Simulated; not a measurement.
# Calculated records

```cif
data_ti2nf2
_symmetry_space_group_name_H-M 'P 1'
_symmetry_Int_Tables_number 1
_cell_length_a 3.0603
_cell_length_b 3.0603
_cell_length_c 33.2000
_cell_angle_alpha 90.000
_cell_angle_beta 90.000
_cell_angle_gamma 120.000
_cell_volume 269.27
loop_
_atom_site_label
_atom_site_type_symbol
_atom_site_fract_x
_atom_site_fract_y
_atom_site_fract_z
_atom_site_occupancy
N1 N 0.00000 0.00000 0.30120 1
Ti2 Ti 0.33333 0.66667 0.33332 1
Ti3 Ti 0.66667 0.33333 0.26909 1
F4 F 0.66667 0.33333 0.37091 1
F5 F 0.33333 0.66667 0.23150 1
_calc_subject 'Ti2NF2 monolayer: relaxing the cell for a phonon run'
_calc_method 'DFT PBE, scalar-relativistic, plane waves, PAW; PAW set soft_1'
_calc_program 'unnamed code'
_calc_settings_of_one_run 'cutoff 420 eV, 18×18×1 k-mesh, Methfessel-Paxton occupations, smearing width 0.2 eV, PAW set soft 1'
_calc_cost '4 runs, 61 s in all on 4 threads of Arm Neoverse V1, shared host (the runs of this entry)'
_calc_notes 'This run has no spin polarisation although its electron count is odd. Values taken over the cell’s volume include its vacuum. The program’s warnings: xc potential rough in thin density. The starting cell was built on a prototype and not taken from a measurement.'
_calc_space_group_after_relaxation_within_0p01_a 'P-3m1'
_calc_lattice_constant_a '3.060 Å'
_calc_lattice_constant_b '3.060 Å'
_calc_area_per_atom '1.62 Å²'
```

[Logs are printed without paths, hosts, clocks, repeated set-up lines and the standing remarks that a program may print on its own settings, such as how far it seeks lower states.]

[Hosts, paths, dates, database ids (printed as entryN), source tags and the programs' standing remarks are cut or masked in the printed files.]
